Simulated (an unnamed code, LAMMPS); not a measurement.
# Liquid acetonitrile at 298 K (108 atoms): cost and accuracy of settings, part 2 of 2

Aim: see how far forces, energy, pressure and gap of liquid acetonitrile at 298 K (108 atoms) move when the settings change, and what each change costs. A setting counts as converged where the r.m.s. difference of forces stays under 1 % of the r.m.s. force.

unnamed code; Kohn-Sham DFT, PBE+D3(BJ), PAW (set soft_2), plane waves.

The cell: 36 C, 18 N and 54 H. The network of contacts between molecules at the start is that of the classical potential that made the cell. The Brillouin zone is sampled at Γ only, in a cell whose shortest periodic width is 12 Å.

So far. Step 4 (Support functions medium): Forces differ from the reference by 6.8 meV/Å r.m.s., 0.73 % of their size, within a tolerance of 1 %; the energy by -3.6 meV/atom and the pressure by -0.029 GPa. It took 1.8 min and 14 cycles; the reference's time can't be set against it, since the two runs asked for unlike analyses.

## 5. Functional r2SCAN+D3(BJ) (500 eV)

The meta-GGA r2SCAN uses the kinetic energy density as well as the density and its gradient. Besides, the parameters of the dispersion term change with the functional and the cutoff goes from 420 to 500 eV.

This step: Kohn-Sham DFT, r2SCAN+D3(BJ), PAW (set soft_2), plane waves (unnamed code).

input.yaml

```yaml
crystal:
  lattice:
    - [11.62037, 0.0, 0.0]
    - [0.0, 11.62037, 0.0]
    - [0.0, 0.0, 11.62037]
  atoms:
    [... the 108 atom lines of step 3 ...]
kpoints:
  mp_grid: { grid: [1, 1, 1] }
hamiltonian:
  xc: r2scan
  dispersion: d3bj
scf:
  occupations: { method: fixed }
output:
  forces: true
  stress: true
  populations: intrinsic
  dos:
    method: { smearing: { sigma: 0.15 } }
    de: 0.1
    projected: { site_lists: { C: [C], H: [H], "N": ["N"] } }
  eigenvalues: true
```

Launch:

```console
$ dft run input.yaml --threads 4 --pin off --max-ram 8192MiB --backend cpu --events-out ev --progress --plain --runs-dir out
```

Numbers of over 12 decimals in the logs are rounded to 6 here.

Output:

```text
Warning: the engine holds no damping parameters fitted to this dispersion correction and functional, so the run takes those fitted to r2scan beside the three-body term, which d3bj leaves out (hamiltonian.dispersion, under Limitations)
[...]
Crystal: 108 atoms, lattice volume = 1569.133 Å³
Basis set: ecut = 500 eV, 39607 PW (Γ), exchange–correlation on 360×360×360 points (64 copies of the dense FFT grid, shifted against one another)
Bands: 252, of which v1, the nominal top of the filled ones, is band 144 counted from 1 (143 counted from 0)
Symmetry: 1 space group operations
[...]
k-points: 1
[...]
SCF iter   1: F=—  HF=-16845.714009 eV  |F-HF|=—  |Δ(HF+E_count)|=         —  Δρ=6.69e-3  dr2=8.05e-1  dr2_τ=1.10e1  ethr=1.77e-3  ⟨swp⟩=5.0  Hψ=871  notcnv=0  defer=102
[...]
SCF iter  11: F=—  HF=-16844.325304 eV  |F-HF|=—  |Δ(HF+E_count)|=   8.62e-7  Δρ=2.32e-6  dr2=1.10e-7  dr2_τ=1.20e-8  ethr=3.47e-11  ⟨swp⟩=16.0  Hψ=1943  notcnv=0
SCF iter  12: F=-16844.325304 eV  HF=-16844.325304 eV  |F-HF|=2.45e-8  |Δ(HF+E_count)|=   5.60e-8  Δρ=5.19e-7  dr2=6.10e-9  dr2_τ=6.27e-10  ethr=3.47e-11  ⟨swp⟩=5.0  Hψ=813  notcnv=0
SCF 1 converged in 12 iterations: F = -16844.325304 eV  dr2 = 6.10e-9
[...]
SCF converged after 12 iterations
Free energy (F): -16844.325304 eV
[...]
Internal energy: -16844.325304 eV  (E = F + TS)
E sigma→0 (E₀):  -16844.325304 eV
Fermi energy:    -3.953733 eV
[...]
Σ components = -16844.325304   (vs F -16844.325304, Δ=0.00e0)
--- Forces (eV/Å), atoms counted from 1 ---
  atom   1  C     -0.28200912    -0.66553103     4.15379097
  atom   2  C     -0.67844858    -0.61358038    -0.07563287
  atom   3  N     -0.20629320     0.66548897    -0.22692712
  atom   4  H      0.47119612    -0.21278084    -0.62542722
[...]
atom 108  H      0.22903903     0.29480011     0.08285953
  max |Σ_I F_I| component: 1.33e-4 eV/Å
--- Stress (GPa, compression-positive) ---
       -1.716670       0.632138       0.006748
        0.632138      -3.202346      -0.118404
        0.006748      -0.118404       0.018874
  P = ⅓ Tr σ = -1.6334 GPa (-16.334 kbar)
--- Band table (eV) ---
[...]
--- intrinsic populations: 108 sites ---
  site symbol       q [e]
     0      C      4.6030
     1      C      3.8060
     2      N      5.3245
[...]
107      H      0.7704
  spilling = -0.000000 (of n_electrons = 288.000000)
```

Elapsed: 56 s, on 4 threads of Arm Neoverse V2, shared host; peak memory 3.9 GiB; 3.7 min of CPU time.

Notices of the run: dispersion damping borrowed.

Forces differ from the reference by 313 meV/Å r.m.s., 33 % of their size; the pressure by -1.4 GPa and the gap by +0.52 eV. It took 56 s and 12 cycles; the reference's time can't be set against it, since the two runs asked for unlike analyses.

## 6. Cutoff 600 eV

The basis is enlarged, to see how much basis error the reference still holds. It goes from 420 to 600 eV.

This step: Kohn-Sham DFT, PBE+D3(BJ), PAW (set soft_2), plane waves (unnamed code).

input.yaml, the sections that differ from step 5:

```yaml
hamiltonian:
  xc: pbe
  dispersion: d3bj
output:
  forces: true
  stress: true
  populations: intrinsic
  dos:
    method: { smearing: { sigma: 0.08 } }
    de: 0.1
    projected: { site_lists: { C: [C], H: [H], "N": ["N"] } }
  eigenvalues: true
basis:
  ecutwfc: "600 eV"
# crystal, kpoints, scf: as in step 5
```

Output:

```text
[...]
Crystal: 108 atoms, lattice volume = 1569.133 Å³
Basis set: ecut = 600 eV, 52299 PW (Γ), exchange–correlation on 192×192×192 points (8 copies of the dense FFT grid, shifted against one another)
Bands: 252, of which v1, the nominal top of the filled ones, is band 144 counted from 1 (143 counted from 0)
Symmetry: 1 space group operations
[...]
k-points: 1
[...]
SCF iter   1: F=—  HF=-16803.733361 eV  |F-HF|=—  |Δ(HF+E_count)|=         —  Δρ=3.36e-3  dr2=2.59e-1  ethr=1.77e-3  ⟨swp⟩=5.0  Hψ=864  notcnv=0  defer=104
[...]
SCF iter   9: F=—  HF=-16803.766358 eV  |F-HF|=—  |Δ(HF+E_count)|=   7.27e-7  Δρ=5.08e-6  dr2=4.55e-7  ethr=1.90e-9  ⟨swp⟩=2.0  Hψ=291  notcnv=0  defer=105
SCF iter  10: F=-16803.766358 eV  HF=-16803.766358 eV  |F-HF|=7.06e-10  |Δ(HF+E_count)|=   1.19e-7  Δρ=1.70e-6  dr2=5.67e-8  ethr=3.47e-11  ⟨swp⟩=18.0  Hψ=1955  notcnv=0
SCF 1 converged in 10 iterations: F = -16803.766358 eV  dr2 = 5.67e-8
[...]
SCF converged after 10 iterations
Free energy (F): -16803.766358 eV
[...]
Internal energy: -16803.766358 eV  (E = F + TS)
E sigma→0 (E₀):  -16803.766358 eV
Fermi energy:    -3.648043 eV
[...]
Σ components = -16803.766358   (vs F -16803.766358, Δ=0.00e0)
--- Forces (eV/Å), atoms counted from 1 ---
  atom   1  C     -0.24930515    -0.75945600     4.18206590
  atom   2  C     -1.04000399     0.02020813    -0.40965734
  atom   3  N      0.27651509    -0.05387525     0.19000345
  atom   4  H      0.38845785    -0.05209828    -0.46688499
[...]
atom 108  H      0.29821043     0.09336547     0.19662595
  max |Σ_I F_I| component: 3.13e-4 eV/Å
--- Stress (GPa, compression-positive) ---
       -0.328422       0.652179       0.111024
        0.652179      -1.483774      -0.062894
        0.111025      -0.062894       1.117558
  P = ⅓ Tr σ = -0.2315 GPa (-2.315 kbar)
--- Band table (eV) ---
[...]
--- intrinsic populations: 108 sites ---
  site symbol       q [e]
     0      C      4.6068
     1      C      3.8149
     2      N      5.3086
[...]
107      H      0.7717
  spilling = -0.000000 (of n_electrons = 288.000000)
```

The job ended after 23 s (4 threads; peak memory 2.3 GiB; 89 s of CPU time).

Forces differ from the reference by 5.2 meV/Å r.m.s., 0.56 % of their size, within a tolerance of 1 %; the energy by -3.0 meV/atom and the pressure by -0.024 GPa. It took 23 s and 10 cycles; the reference's time can't be set against it, since the two runs asked for unlike analyses.

## 7. Cutoff 500 eV

A higher cutoff tests whether the basis of the reference is converged. It goes from 420 to 500 eV.

Edit input.yaml of step 6 so:

```diff
@@ -17,3 +17,3 @@
   stress: true
-  populations: intrinsic
+  populations: true
   dos:
@@ -24,2 +24,2 @@
 basis:
-  ecutwfc: "600 eV"
+  ecutwfc: "500 eV"
```

Output:

```text
[...]
Crystal: 108 atoms, lattice volume = 1569.133 Å³
Basis set: ecut = 500 eV, 39607 PW (Γ), exchange–correlation on 180×180×180 points (8 copies of the dense FFT grid, shifted against one another)
Bands: 252, of which v1, the nominal top of the filled ones, is band 144 counted from 1 (143 counted from 0)
Symmetry: 1 space group operations
[...]
k-points: 1
[...]
SCF iter   1: F=—  HF=-16803.683305 eV  |F-HF|=—  |Δ(HF+E_count)|=         —  Δρ=3.33e-3  dr2=2.58e-1  ethr=1.77e-3  ⟨swp⟩=5.0  Hψ=864  notcnv=0  defer=104
[...]
SCF iter   9: F=—  HF=-16803.718551 eV  |F-HF|=—  |Δ(HF+E_count)|=   7.48e-7  Δρ=5.11e-6  dr2=4.62e-7  ethr=1.92e-9  ⟨swp⟩=2.0  Hψ=291  notcnv=0  defer=105
SCF iter  10: F=-16803.718551 eV  HF=-16803.718551 eV  |F-HF|=1.82e-10  |Δ(HF+E_count)|=   1.18e-7  Δρ=1.71e-6  dr2=5.80e-8  ethr=3.47e-11  ⟨swp⟩=18.0  Hψ=1959  notcnv=0
SCF 1 converged in 10 iterations: F = -16803.718551 eV  dr2 = 5.80e-8
[...]
SCF converged after 10 iterations
Free energy (F): -16803.718551 eV
[...]
Internal energy: -16803.718551 eV  (E = F + TS)
E sigma→0 (E₀):  -16803.718551 eV
Fermi energy:    -3.647975 eV
[...]
Σ components = -16803.718551   (vs F -16803.718551, Δ=0.00e0)
--- Forces (eV/Å), atoms counted from 1 ---
  atom   1  C     -0.24932011    -0.75967119     4.18216084
  atom   2  C     -1.04234614     0.02351922    -0.41148464
  atom   3  N      0.27927202    -0.05779800     0.19228259
  atom   4  H      0.38826056    -0.05121647    -0.46597006
[...]
atom 108  H      0.29855292     0.09267482     0.19720093
  max |Σ_I F_I| component: 3.05e-4 eV/Å
--- Stress (GPa, compression-positive) ---
       -0.320769       0.652344       0.111518
        0.652344      -1.474942      -0.062506
        0.111518      -0.062506       1.123995
  P = ⅓ Tr σ = -0.2239 GPa (-2.239 kbar)
--- Band table (eV) ---
[...]
--- Löwdin populations: 108 sites ---
  site symbol       q [e]
     0      C      4.5015
     1      C      3.7597
     2      N      5.2417
[...]
107      H      0.7569
  spilling = 0.016104 (of n_electrons = 288.000000)
```

Wall time 20 s (4 threads); peak memory 1.9 GiB; 77 s of CPU time.

Forces differ from the reference by 4.0 meV/Å r.m.s., 0.43 % of their size, within a tolerance of 1 %; the energy by -2.6 meV/atom.

## 8. The ladder side by side

Each row is set against the plane-wave reference (Kohn-Sham DFT, PBE+D3(BJ), PAW (set soft_2), plane waves; r.m.s. force component 0.939 eV/Å). Energies are set beside the reference only for runs with its functional, potentials and electron count. The program adds a Pulay correction for the finite basis to its stress, so pressure follows the cutoff otherwise than in a code without one. Times are for 4 threads of Arm Neoverse V2, shared host. The reference's time includes grids, which some other runs skip.

| run | Δ force, r.m.s. (meV/Å) | share of r.m.s. force (%) | Δ energy (meV/atom) | Δ pressure (GPa) | Δ gap (eV) | cycles | time | host memory (GiB) |
| --- | --- | --- | --- | --- | --- | --- | --- | --- |
| reference | - | - | - | - | - | 10 | 15 s | 1.5 |
| support functions medium | 6.82 | 0.727 | -3.65 | -0.0294 | 4.0e-4 | 14 | 1.8 min | 2.3 |
| functional r2SCAN+D3(BJ) (500 eV) | 313 | 33.3 | - | -1.43 | 0.521 | 12 | 56 s | 3.9 |
| cutoff 600 eV | 5.24 | 0.558 | -3.03 | -0.0238 | 2.0e-4 | 10 | 23 s | 2.3 |
| cutoff 500 eV | 4.00 | 0.426 | -2.58 | -0.0161 | 3.0e-4 | 10 | 20 s | 1.9 |

## 9. The reference in detail

The comparisons rest on this run, so its electronic structure is set out here.

Neighbours are counted within 1.34 Å (H-C), 1.85 Å (C-C), 1.62 Å (C-N).

Length of the force by element and coordination:

| element | coordination | atoms | mean length of the force (eV/Å) | spread | least | most |
| --- | --- | --- | --- | --- | --- | --- |
| C | all | 36 | 1.91 | 0.862 | 0.186 | 4.26 |
| C | 2 | 18 | 1.78 | 0.928 | 0.186 | 3.73 |
| C | 4 | 18 | 2.05 | 0.767 | 1.00 | 4.26 |
| H | all | 54 | 1.04 | 0.613 | 0.166 | 3.59 |
| N | all | 18 | 1.35 | 0.928 | 0.136 | 2.89 |

Intrinsic-atomic-orbital charges by element and coordination:

| element | coordination | atoms | mean charge (e) | spread | least | most |
| --- | --- | --- | --- | --- | --- | --- |
| C | all | 36 | -0.202 | 0.375 | -0.611 | 0.193 |
| C | 2 | 18 | 0.173 | 0.0118 | 0.145 | 0.193 |
| C | 4 | 18 | -0.577 | 0.0203 | -0.611 | -0.549 |
| H | all | 54 | 0.231 | 0.01 | 0.215 | 0.259 |
| N | all | 18 | -0.288 | 0.0139 | -0.312 | -0.260 |

States in the cell by windows of 1 eV, zero at the Fermi level; the larger projections on atomic orbitals stand beside the total:

| from (eV) | to (eV) | total | C p | N p | H s | N s | C s |
| --- | --- | --- | --- | --- | --- | --- | --- |
| -16 | -15 | 23.1 | 3.1 | 2.5 | 0.3 | 9.6 | 7.2 |
| -15 | -14 | 12.9 | 1.7 | 1.4 | 0.2 | 5.4 | 4.1 |
| -14 | -13 | 0.0 | 0.0 | 0.0 | 0.0 | 0.0 | 0.0 |
| -13 | -12 | 1.3 | 0.3 | 0.0 | 0.3 | 0.1 | 0.6 |
| -12 | -11 | 32.7 | 7.6 | 0.0 | 7.8 | 1.1 | 15.7 |
| -11 | -10 | 2.0 | 0.4 | 0.0 | 0.5 | 0.1 | 1.0 |
| -10 | -6 | 0.0 | 0.0 | 0.0 | 0.0 | 0.0 | 0.0 |
| -6 | -5 | 22.0 | 13.0 | 0.4 | 3.8 | 0.8 | 3.7 |
| -5 | -4 | 21.6 | 13.1 | 0.6 | 4.4 | 0.5 | 2.5 |
| -4 | -3 | 61.2 | 40.3 | 2.8 | 16.3 | 0.1 | 0.3 |
| -3 | -2 | 3.1 | 2.1 | 0.2 | 0.9 | 0.0 | 0.0 |
| -2 | -1 | 34.2 | 4.3 | 20.5 | 0.6 | 8.0 | 0.2 |
| -1 | 0 | 72.4 | 26.8 | 37.7 | 5.5 | 1.7 | 0.1 |
| 0 | 1 | 1.4 | 0.5 | 0.7 | 0.1 | 0.0 | 0.0 |
| 1 | 5 | 0.0 | 0.0 | 0.0 | 0.0 | 0.0 | 0.0 |

The curve was stored every 0.100 eV, coarse against its broadening of 0.08 eV, so these counts are rough.

With fixed occupations the program's Fermi level is the highest filled level; weight inside the gap is the broadening of levels at its edges.

The levels nearest the highest filled one (over half full), pooled over k-points and spins:

| level less the highest filled one (eV) | occupation |
| --- | --- |
| -0.260 | 2 |
| -0.208 | 2 |
| -0.133 | 2 |
| -0.0999 | 2 |
| -0.0719 | 2 |
| 0 | 2 |
| 5.96 | 0 |
| 6.31 | 0 |
| 6.37 | 0 |
| 6.41 | 0 |
| 6.54 | 0 |
| 6.56 | 0 |

Valence density in the ab plane at fractional z = 0.593, with atoms of C and H and N within 0.2 Å of it. It is the smooth field of the valence electrons, not physical close to the nuclei.

Values in e/Å³, 13 rows by 16 columns, each cell a mean:
```
0.0 0.6 1.1 0.2 0.0 0.0 0.0 0.0 0.0 0.0 0.4 1.2 1.6 0.5 0.0 0.0
0.0 0.2 0.8 1.1 0.4 0.1 0.0 0.0 0.0 0.0 0.0 0.2 0.4 0.1 0.0 0.0
0.0 0.0 0.5 1.8 1.6 0.3 0.0 0.0 0.0 0.0 0.0 0.0 0.0 0.0 0.0 0.0
0.0 0.0 0.1 0.6 1.2 0.3 0.0 0.0 0.0 0.0 0.0 0.0 0.0 0.1 0.6 0.4
0.1 0.0 0.0 0.1 0.1 0.0 0.0 0.0 0.0 0.0 0.0 0.0 0.1 0.7 3.1 1.8
0.1 0.1 0.2 0.2 0.2 0.0 0.0 0.0 0.0 0.0 0.0 0.1 0.3 1.4 2.0 0.5
0.0 0.4 1.4 1.1 0.5 0.0 0.0 0.0 0.0 0.0 0.1 0.4 1.2 1.5 0.6 0.1
0.0 0.1 0.7 1.3 0.4 0.0 0.0 0.0 0.0 0.0 0.0 0.3 1.0 0.9 0.1 0.0
0.0 0.0 0.5 1.8 0.9 0.1 0.0 0.1 0.2 0.3 0.1 0.0 0.1 0.1 0.0 0.0
0.0 0.0 0.3 1.9 1.4 0.1 0.0 0.1 1.2 1.9 0.3 0.0 0.0 0.1 0.3 0.1
0.0 0.0 0.1 0.5 0.5 0.1 0.0 0.1 0.5 0.9 0.1 0.0 0.1 1.4 2.8 0.6
0.0 0.0 0.0 0.0 0.0 0.0 0.0 0.0 0.0 0.0 0.0 0.1 0.6 2.2 1.8 0.3
0.0 0.2 0.3 0.0 0.0 0.0 0.0 0.0 0.0 0.0 0.3 0.7 1.3 1.2 0.3 0.0
```
Columns run along a (11.6 Å), rows up along b (11.6 Å). Atoms in or near the plane, at fractional coordinates: C at (0.22, 0.82), H at (0.12, 0.98), C at (0.76, 0.97), C at (0.83, 0.08), N at (0.89, 0.16), H at (0.67, 0.99), C at (0.22, 0.34), C at (0.80, 0.46), C at (0.87, 0.56), N at (0.92, 0.65).

Electrostatic potential energy in the ab plane at fractional z = 0.593, with atoms of C and H and N within 0.2 Å of it. With pseudopotentials it is smooth inside the atoms' cores, unlike the true potential.

Ten even steps from '0' (-52 eV) to '9' (5 eV), each cell a mean:
```
999516999999999999999755000699999
999877899999999999999998424899999
999887667999999999999999888999999
999986102799999999999999999999999
999996101699999999999999999999999
999998753479999999999999999999999
999999986589999999999999999999999
999999999999999999999999999983148
999999999999999999999999999960017
999999999999999999999999998620269
999989998899999999999999997200489
999646676799999999999999875434799
999863148999999999999998710168999
999985358999999999999999730279999
999997435899999999999999987899999
999996001799999999999999999999999
999998424899999999789999999999999
999999622699999996127999999999999
999999744799999996237999999976799
999999999999999999889999999710179
999999999999999999999999997400279
999999999999999999999999972004899
999999999999999999999999873016999
999768999999999999999757424678999
```
Columns run along a (11.6 Å; values clipped at the 3rd and 97th percentile), rows up along b (11.6 Å). Atoms in or near the plane, at fractional coordinates: C at (0.22, 0.82), H at (0.12, 0.98), C at (0.76, 0.97), C at (0.83, 0.08), N at (0.89, 0.16), H at (0.67, 0.99), C at (0.22, 0.34), C at (0.80, 0.46), C at (0.87, 0.56), N at (0.92, 0.65).

Mean intrinsic-atomic-orbital charges: C -0.20, H +0.23, N -0.29 e.

## 10. Structure statistics

Bonds and neighbours are counted at the geometry of the runs.

Density 0.782 g/cm³, 14.53 Å³ an atom.

Pair distribution functions g(r), in bins of 0.2 Å:

| r (Å) | total | H-H | H-C | H-N | C-C | C-N | N-N |
| --- | --- | --- | --- | --- | --- | --- | --- |
| 1.00 | 3.02 | 0.00 | 9.05 | 0.00 | 0.00 | 0.00 | 0.00 |
| 1.20 | 3.27 | 0.00 | 5.55 | 0.00 | 0.00 | 12.80 | 0.00 |
| 1.40 | 0.76 | 0.00 | 0.00 | 0.00 | 6.85 | 0.00 | 0.00 |
| 1.60 | 0.37 | 0.93 | 0.00 | 0.00 | 1.25 | 0.00 | 0.00 |
| 1.80 | 1.59 | 6.37 | 0.00 | 0.00 | 0.00 | 0.00 | 0.00 |
| 2.00 | 0.70 | 0.22 | 1.93 | 0.00 | 0.00 | 0.00 | 0.00 |
| 2.20 | 0.71 | 0.17 | 1.99 | 0.00 | 0.00 | 0.00 | 0.00 |
| 2.40 | 0.11 | 0.22 | 0.00 | 0.31 | 0.00 | 0.00 | 0.00 |
| 2.60 | 0.57 | 0.37 | 0.13 | 0.94 | 0.00 | 2.51 | 0.00 |
| 2.80 | 0.45 | 0.69 | 0.24 | 1.17 | 0.00 | 0.00 | 0.00 |
| 3.00 | 0.84 | 0.48 | 0.79 | 2.46 | 0.00 | 0.41 | 0.00 |
| 3.20 | 0.98 | 0.67 | 0.47 | 3.41 | 0.09 | 0.56 | 0.36 |
| 3.40 | 0.85 | 0.74 | 0.58 | 1.72 | 0.09 | 1.41 | 0.66 |
| 3.60 | 1.06 | 0.59 | 1.24 | 1.14 | 0.81 | 1.85 | 0.59 |
| 3.80 | 1.14 | 0.86 | 1.19 | 0.80 | 1.64 | 1.52 | 1.58 |
| 4.00 | 1.01 | 0.86 | 1.01 | 0.89 | 1.09 | 1.46 | 0.96 |
| 4.20 | 1.10 | 1.06 | 1.13 | 0.91 | 1.36 | 1.10 | 1.29 |
| 4.40 | 1.02 | 0.95 | 0.93 | 0.85 | 1.54 | 0.99 | 1.80 |
| 4.60 | 1.21 | 1.18 | 1.11 | 1.30 | 1.83 | 0.73 | 1.65 |
| 4.80 | 1.19 | 1.15 | 1.37 | 1.00 | 1.34 | 1.04 | 0.67 |
| 5.00 | 1.05 | 1.05 | 1.22 | 0.75 | 1.16 | 1.01 | 0.76 |
| 5.20 | 1.01 | 1.06 | 1.16 | 0.69 | 1.14 | 0.89 | 0.56 |
| 5.40 | 1.01 | 1.18 | 0.90 | 0.83 | 1.39 | 0.80 | 1.35 |
| 5.60 | 1.06 | 1.23 | 1.04 | 1.00 | 0.98 | 0.80 | 1.34 |

Bonds by pair of elements; cutoffs follow the first minimum of g(r), held within bounds set by covalent radii, and pairs that aren't listed don't count as bonded:

| pair A-B | cutoff (Å) | bonds | mean length (Å) | spread (Å) | shortest (Å) | B about A | A about B |
| --- | --- | --- | --- | --- | --- | --- | --- |
| H-C | 1.34 | 54 | 1.09 | 0.031 | 1.01 | 1 | 1.5 |
| C-C | 1.85 | 18 | 1.47 | 0.028 | 1.42 | 1 | 1 |
| C-N | 1.62 | 18 | 1.16 | 0.014 | 1.14 | 0.5 | 1 |

How many atoms have how many bonded neighbours:

| element | mean | 1 | 2 | 4 |
| --- | --- | --- | --- | --- |
| C | 3 | 0 | 18 | 18 |
| H | 1 | 54 | 0 | 0 |
| N | 1 | 18 | 0 | 0 |

With the cutoffs above, 50 % of C atoms have 2 and as many 4, all H atoms have 1 and all N atoms have 1 bonded neighbour.

Local excerpt of 10 atoms (numbers count through the whole input) about N45, picked at random; x, y, z are measured from there.

| atom | x | y | z | distance (Å) | bonds | intrinsic-atomic-orbital charge (e) | Fx | Fy | Fz (eV/Å) |
| --- | --- | --- | --- | --- | --- | --- | --- | --- | --- |
| N45 | 0.00 | 0.00 | 0.00 | 0.00 | 1 | -0.29 | -0.98 | 0.92 | -1.16 |
| C44 | -0.49 | 0.69 | -0.82 | 1.18 | 2 | 0.18 | 1.24 | -0.58 | 1.37 |
| H16 | 1.58 | -1.40 | 1.31 | 2.48 | 1 | 0.23 | -0.45 | 0.52 | -0.10 |
| C43 | -0.95 | 1.58 | -1.86 | 2.62 | 4 | -0.58 | -1.10 | 0.93 | 0.13 |
| H36 | -2.41 | 0.47 | 1.38 | 2.81 | 1 | 0.22 | 0.42 | 0.34 | 0.18 |
| H60 | 1.96 | 2.14 | -0.36 | 2.93 | 1 | 0.23 | -0.20 | 0.06 | -0.90 |
| H58 | 1.78 | 2.07 | 1.30 | 3.03 | 1 | 0.22 | 0.23 | 0.59 | 0.21 |
| H107 | 0.69 | 0.18 | 2.96 | 3.05 | 1 | 0.22 | -0.83 | -0.13 | 0.40 |
| H46 | -1.57 | 0.99 | -2.53 | 3.14 | 1 | 0.23 | -0.47 | -0.26 | -0.36 |
| H48 | -0.15 | 1.96 | -2.48 | 3.17 | 1 | 0.23 | 0.58 | 0.04 | 0.05 |

The column of bonds counts only the pairs H-C within 1.34 Å, C-C within 1.85 Å, C-N within 1.62 Å; other neighbours, such as metal atoms beside each other in a compound, aren't counted, and periodic images can show an atom twice.

## 11. Outcome

```
free energy per atom                             : -155.5874 eV/atom
pressure                                         : -0.2078 GPa
r.m.s. force component                           : 0.9387 eV/Å
gap (highest filled to lowest empty level) : 5.956 eV
wall time of the 5 DFT runs                      : 3.7 min
```

In words: Tightening the reference moves its forces by 0.56 % with a cutoff of 600 eV, within the tolerance. No finished run tests a denser k-mesh on its own, so convergence there is open. Of the other numerical variants, support functions medium (0.73 %) stays within 1 % of the reference. The change to functional r2SCAN+D3(BJ) (500 eV) moves the forces by 313 meV/Å r.m.s. (33 %). At 108 atoms the run with support functions medium takes roughly 7.1 times the time of plane waves (whose run also made extra analyses, so the like-for-like ratio is larger), in 14 SCF cycles against 10. Differences between support functions and plane waves include what basis error the plane-wave run still has.

Between filled and empty levels lie 5.96 eV (at Γ alone); a semilocal functional tends to put such gaps too low. In a disordered cell it changes from sample to sample and from frame to frame. With the cutoffs above, 50 % of C atoms have 2 and as many 4, all H atoms have 1 and all N atoms have 1 bonded neighbour.

Caveats: The force components of 0.94 eV/Å r.m.s. come partly from thermal motion and partly from the difference between the classical potential and DFT, above all in bond lengths inside molecules. The pressure of a single frame lacks the kinetic term.

[Logs are printed without paths, hosts, clocks, repeated set-up lines and the standing remarks that a program may print on its own settings, such as how far it seeks lower states.]

[Hosts, paths, dates, database ids (printed as entryN), source tags and the programs' standing remarks are cut or masked in the printed files.]
